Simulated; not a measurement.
Records of electronic-structure calculations.

3-layer 1T-PtSSe (AA) in a perpendicular field. The cell holds 9 atoms: 3 Se, 3 Pt and 3 S. Its edges and angles: a = 3.657 Å, b = 3.657 Å, c = 30.126 Å, α = 90.0°, β = 90.0°, γ = 120.0°. Regions: layer 1: 1T-PtSSe, 3 atoms (1 Se, 1 Pt and 1 S); layer 2: 1T-PtSSe, 3 atoms (1 Se, 1 Pt and 1 S); layer 3: 1T-PtSSe, 3 atoms (1 Se, 1 Pt and 1 S). Vacuum lies along c. The calculation used plane-wave DFT, PBE-D3(BJ), built-in PAW (set soft_1); PAW set soft_1 (and 1 further level or step), with cutoff 420 eV, 18×18×1 k-mesh, Fermi-Dirac occupations, smearing width 0.02585 eV, 3 layers, stack 3-layer 1T-PtSSe (AA), PAW set soft 1 in one of its runs. The gap without field is none and the work function, upper face is 5.60 eV. The step between the vacuum levels is 1.30 eV. The equivalent conductor thickness, atoms held is 14.1 Å. It took 6 runs, 11 min in all on 4 threads of Arm Neoverse V1, shared host (the runs of this entry). The induced dipole equals that of a perfect conductor 14.05 Å thick, while the outer atoms lie 12.13 Å apart. The two faces differ: the vacuum level above lies 1.30 eV higher than the one below. The program's warnings: xc potential rough in thin density. There is no gap over 0.03 eV, with or without the field. The main runs have no spin polarisation; a magnetic state could lie lower and would change these results. Spin-orbit coupling is left out, which matters for the bands of elements this heavy.

[Hosts, paths, dates, database ids (printed as entryN), source tags and the programs' standing remarks are cut or masked in the printed files.]

[Maps of the electrostatic potential energy from the program leave out the sawtooth potential of an applied field or a dipole correction, so their vacuum need not be flat; planar profiles and work functions include it.]
